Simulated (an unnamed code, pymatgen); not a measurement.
# Powder pattern of K₃Al

Space group Fm-3m (no. 225), a = 9.0617 Å.

```
site  atom    x    y    z
  4b     K  1/2    0    0
  8c     K  1/4  1/4  3/4
  4a    Al    0    0    0
```

The structure is made up (other elements in a known structure type) and was relaxed with DFT (PBE) in that symmetry; it need not be stable.

Q: Which lines appear with neutrons of λ = 1.494 Å between 5° and 95°, and how strong are they (the 25 strongest lines; isotropic B of 0.64 Å² (K) and 0.71 Å² (Al))?

| 2θ (°) | d (Å) | I | hkl |
| --- | --- | --- | --- |
| 16.418 | 5.2318 | 0.0 | 111 |
| 18.979 | 4.5308 | 0.0 | 200 |
| 26.967 | 3.2038 | 100.0 | 220 |
| 31.734 | 2.7322 | 0.0 | 311 |
| 33.185 | 2.6159 | 0.0 | 222 |
| 38.506 | 2.2654 | 24.9 | 400 |
| 42.118 | 2.0789 | 0.0 | 331 |
| 43.266 | 2.0262 | 0.0 | 420 |
| 47.638 | 1.8497 | 66.5 | 422 |
| 50.725 | 1.7439 | 0.0 | 511, 333 |
| 55.592 | 1.6019 | 25.0 | 440 |
| 58.378 | 1.5317 | 0.0 | 531 |
| 59.288 | 1.5103 | 0.0 | 442, 600 |
| 62.848 | 1.4328 | 40.1 | 620 |
| 65.444 | 1.3819 | 0.0 | 533 |
| 66.297 | 1.3661 | 0.0 | 622 |
| 69.658 | 1.3079 | 11.2 | 444 |
| 72.130 | 1.2689 | 0.0 | 551, 711 |
| 72.947 | 1.2566 | 0.0 | 640 |
| 76.179 | 1.2109 | 58.3 | 642 |
| 78.573 | 1.1797 | 0.0 | 731, 553 |
| 82.521 | 1.1327 | 6.5 | 800 |
| 85.653 | 1.0989 | 0.0 | 820, 644 |
| 88.772 | 1.0679 | 35.1 | 822, 660 |
| 91.108 | 1.0464 | 0.0 | 751, 555 |

The strongest lines are 220 at 26.97°, 422 at 47.64° and 642 at 76.18°. Calculated with pymatgen: kinematic powder neutron diffraction, constant wavelength, bound coherent scattering lengths of natural elements, Lorentz factor 1/(sin² θ cos θ), nuclear scattering alone.

Intensity goes as |F|² × multiplicity × Lorentz factor, with F = Σ b exp(−B s²) × Σ exp 2πi(hx + ky + lz) over the elements, s = sin θ/λ (b in fm):

| hkl | s (Å⁻¹) | K: b·T × phase sum | Al: b·T × phase sum | abs F | m | L | I |
| --- | --- | --- | --- | --- | --- | --- | --- |
| 220 | 0.156 | 3.61 × (12.00) | 3.39 × (4.00) | 56.9 | 12 | 18.9 | 100.0 |
| 400 | 0.221 | 3.56 × (12.00) | 3.33 × (4.00) | 56.0 | 6 | 9.7 | 24.9 |
| 200 | 0.110 | 3.64 × (-4.00) | 3.42 × (4.00) | 0.9 | 6 | 37.3 | 0.0 |

For 220, |F| is 100 % of what all atoms in phase would give; for 200 it is 2 %.

Wall times of the underlying runs (K3Al), all on 4 threads of AMD EPYC 9B45 (Zen 5), shared host:

| program | run | level | atoms | k-mesh | cutoff | wall time |
| --- | --- | --- | --- | --- | --- | --- |
| pymatgen | neutron powder pattern | – | – | – | – | 0.92 s |
| unnamed code | cell relaxation | PBE | 4 | 5×5×5 | 420 eV | 0.98 s |

[Logs are printed without paths, hosts, clocks, repeated set-up lines and the standing remarks that a program may print on its own settings, such as how far it seeks lower states.]

[A formula made up here can match a known compound.]
